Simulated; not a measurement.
# Quasiparticle gap of WSi2N4/WSi2N4 (MoSi2N4 type bilayer), part 3 of 3

How far does one-shot GW move the PBEsol gap of WSi2N4/WSi2N4 (MoSi2N4 type bilayer)?

PBEsol, then G0W0 on it, plane waves, PAW. Known limits of the many-body steps: not at the basis limit; coarse mesh for a sheet; no spin-orbit coupling.

So far. Step 3 (Bands along the symmetry lines): The gap is indirect, with the least direct gap 0.57 eV higher. Step 4 (The quasiparticle correction): The gap on the mesh goes from 2.00 eV to 2.81 eV, a correction of +0.81 eV. Between the two edge states, bare exchange in place of the xc potential would open the gap by 6.09 eV, and correlation takes back 5.28 eV. The start differs from the 1.88 eV found before because this mesh misses an edge.

### 5. What spin-orbit coupling does to the gap

Spin-orbit coupling can split or shift the edges; a non-collinear run measures by how much.

This step: DFT, PBEsol with spin-orbit coupling, plane waves, PAW; PAW set soft_1.

File input.yaml:

```yaml
crystal:
  lattice:
    - [2.8825925047, 0.0, 0.0]
    - [-1.4412962523, 2.4963983378, 0.0]
    - [0.0, 0.0, 56.9]
  atoms:
    - { symbol: W, position: [0.0, 0.0, 0.4133203399] }
    - { symbol: "N", position: [0.3333333333, 0.6666666667, 0.4351404233] }
    - { symbol: "N", position: [0.3333333333, 0.6666666667, 0.3914787522] }
    - { symbol: Si, position: [0.3333333333, 0.6666666667, 0.4656037339] }
    - { symbol: Si, position: [0.3333333333, 0.6666666667, 0.3609861213] }
    - { symbol: "N", position: [0.6666666667, 0.3333333333, 0.4744589381] }
    - { symbol: "N", position: [0.6666666667, 0.3333333333, 0.352058323] }
    - { symbol: W, position: [0.6666666667, 0.3333333333, 0.5866796601] }
    - { symbol: "N", position: [0.3333333333, 0.6666666667, 0.6085212478] }
    - { symbol: "N", position: [0.3333333333, 0.6666666667, 0.5648595767] }
    - { symbol: Si, position: [0.3333333333, 0.6666666667, 0.6390138787] }
    - { symbol: Si, position: [0.3333333333, 0.6666666667, 0.5343962661] }
    - { symbol: "N", position: [0.0, 0.0, 0.647941677] }
    - { symbol: "N", position: [0.0, 0.0, 0.5255410619] }
  periodic: [true, true, false]
kpoints:
  mp_grid: { grid: [9, 9, 1] }
  band_path:
    path: [[0.0, 0.0, 0.0], [0.5, 0.0, 0.0], [0.3333333333, 0.3333333333, 0.0]]
    npoints: 1
hamiltonian:
  xc: pbesol
  pseudopotentials: { kind: paw_fr, paw: { folder: soft_1 }, xc_functional: pbe }
scf:
  occupations: { method: fixed }
  n_extra_bands: 16
magnetization:
  noncollinear: true
  spin_orbit: true
output:
  eigenvalues: true
  forces: true
  stress: true
```

Run with:

```bash
$ dft run input.yaml --threads 3 --pin off --max-ram 92160MiB --backend cuda --events-out ev --progress --plain --runs-dir out --devices 1 --max-vram 13GiB
```

Numbers of over 12 decimals in the logs are rounded to 6 here.

Output:

```text
[...]
GPUs: using 1 of 1 available (devices: 1).
[...]
non-collinear run that drives no moment, with spin-orbit: no starting moment large enough to seed its density (crystal.atoms[].spin), no starting occupations that ask for one, no magnetisation constraint and no magnetic field, so the semilocal B_xc is pinned to zero
[...]
GPU FFT provider: cuFFT
GPU libraries: cuBLAS 13.8.2, cuFFT 12.4.0, cuSOLVER 12.3.4
Crystal: 14 atoms, lattice volume = 409.458 Å³
Basis set: ecut = 420 eV, 7991 PW (Γ), exchange–correlation on 40×40×768 points (8 copies of the dense FFT grid, shifted against one another)
Bands: 100, of which v1, the nominal top of the filled ones, is band 84 counted from 1 (83 counted from 0)
Symmetry: 12 space group operations + 12 with time reversal
[...]
k-points: 12 of 81
Projection manifold: j_resolved (fully-relativistic pseudo-atomic orbitals)
[...]
GPU buffer pool allocated for 153600 grid points (all kernels)
[...]
SCF iter   1: F=—  HF=-26106.417859 eV  |F-HF|=—  |Δ(HF+E_count)|=         —  Δρ=1.03e-1  dr2=4.77e1  dr2_m=0.00e0 (ungated)  ethr=3.10e-3  |M|=0.00e0 ∫|m|=0.00e0 μB  |m|>n=0.0e0 m-floor=0.0e0 τ_xc=0.0e0  β_m=0.30  ⟨swp⟩=8.3  Hψ=4491  notcnv=0  defer=142
[...]
spin=Noncollinear: Resta preconditioning applied to the charge; magnetization (m_x, m_y, m_z) channels mix plain (no charge-response kernel on spin).
[...]
Internal energy: -26092.372580 eV  (E = F + TS)
E sigma→0 (E₀):  -26092.372580 eV
Fermi energy:    -5.118237 eV
[...]
--- Forces (eV/Å), atoms counted from 1 ---
  atom   1  W     -0.00000000     0.00000000    -0.03238379
  atom   2  N      0.00000000    -0.00000000     0.00514441
  atom   3  N      0.00000000    -0.00000000    -0.01892484
  atom   4  Si     0.00000000    -0.00000000    -0.00295230
  atom   5  Si     0.00000000    -0.00000000    -0.08351434
  atom   6  N      0.00000000     0.00000000     0.00501833
  atom   7  N      0.00000000     0.00000000    -0.03826187
  atom   8  W      0.00000000    -0.00000000     0.03238379
  atom   9  N     -0.00000000     0.00000000     0.01892484
  atom  10  N     -0.00000000     0.00000000    -0.00514441
  atom  11  Si    -0.00000000     0.00000000     0.08351434
  atom  12  Si    -0.00000000     0.00000000     0.00295230
  atom  13  N      0.00000000    -0.00000000     0.03826187
  atom  14  N     -0.00000000    -0.00000000    -0.00501833
  max |Σ_I F_I| component: 6.48e-17 eV/Å
--- 2D stress c σ (N/m, compression-positive) ---
        7.150138      -0.000000       0.000000
       -0.000000       7.150138       0.000000
        0.000000       0.000000       0.000000
  P = ½ c Tr σ = 7.1501 N/m
--- Band table (eV; the first three rows and the last of 12) ---
  k-point 0: bands = [... 80 lower, -5.2142, -5.2142, -5.1182, -5.1182, -2.4023, -2.4023, -2.4014, -2.4014, ... 12 higher]
  k-point 1: bands = [... 80 lower, -5.4863, -5.4863, -5.4484, -5.4484, -2.5451, -2.5451, -2.4796, -2.4796, ... 12 higher]
  k-point 2: bands = [... 80 lower, -6.2911, -6.2911, -6.2752, -6.2752, -2.3875, -2.3875, -2.3391, -2.3391, ... 12 higher]
  k-point 11: bands = [... 80 lower, -5.7225, -5.7225, -5.3245, -5.3245, -3.1024, -3.1024, -3.0945, -3.0945, ... 12 higher]
  ° read free of the cell's end (the report's vacuum.weakly_bound_levels)
[key lines of the parts left out:]
SCF converged after 12 iterations
Magnetization: |M| = 0.0000 μB,  M = (+0.0000, +0.0000, +0.0000) μB
Free energy (F): -26092.372580 eV
```

Elapsed: 12 s, on 1 × NVIDIA H100 80GB HBM3 (shared by 6 runs) with 3 threads of AMD EPYC 7R13 (Zen 3), shared host; peak memory 1.1 GiB; 17 s of CPU time.

Numbers from this step:

| Item | Value |
| --- | --- |
| gap | 1.872 eV |
| valence top at | Γ |
| conduction bottom at | M |
| least direct gap | 2.222 eV |
| cell height | 56.90 Å |
| thickness between outer atoms | 16.84 Å |
| ionisation potential (top face) | 5.118 eV |
| electron affinity (top face) | 3.246 eV |

The gap is that of PBEsol.

With spin-orbit coupling the PBEsol gap goes from 1.876 eV to 1.872 eV, a change of −0.004 eV, read at the same corners and edge points and on the mesh. Added to the G0W0 gap, 2.811 eV, it gives 2.807 eV.

### 6. Summary of results

```yaml
pbesol_gap: 1.88 eV, indirect
g0w0_gap_on_the_mesh: 2.81 eV, from k = Γ to k = (0.000, 0.444, 0.000)
with_the_spin_orbit_change: 2.81 eV
gw_settings: 9×9×1 mesh, 603 empty bands, screening to 75 eV, PAW set soft_1 files
known_limits: not at the basis limit; coarse mesh for a sheet
```

In words: The starting gap on the GW mesh lies 0.12 eV above that of the first step, which used other files or more points, so the gap over the zone is lower by roughly that much. G0W0 changes the gap by +0.81 eV, from 2.00 eV to 2.81 eV on the mesh: the valence edge shifts by +0.04 eV and the conduction edge by +0.85 eV on the run's own scale; in a sheet such absolute shifts are far from their band limit. Z is 0.78 and 0.81 at the edges, as usual for well-defined quasiparticles. The GW step took 1.8 min, about 9.2 times the 11 s of the PBEsol step. The run is at finite bands, cutoff and mesh; with a second rung (286 bands and 41 eV gave 2.71 eV, 645 bands and 75 eV 2.81 eV), a line in one over the bands estimates the limit at 2.89 eV on this mesh. The mesh in the plane is coarse for a sheet; gap and any exciton binding can still move on denser ones.

[Paths, hosts, dates, memory and timing lines, banners, echoed tables and standing remarks are left out of the program output.]

[Logs are printed without paths, hosts, clocks, repeated set-up lines and the standing remarks that a program may print on its own settings, such as how far it seeks lower states.]

[Runs of the session that timed out or met a known fault of the program may be left out.]

[Cells called generated may have been cut or substituted from an entry of the Crystallography Open Database or the Materials Project.]

[Hosts, paths, dates, database ids (printed as entryN), source tags and the programs' standing remarks are cut or masked in the printed files.]
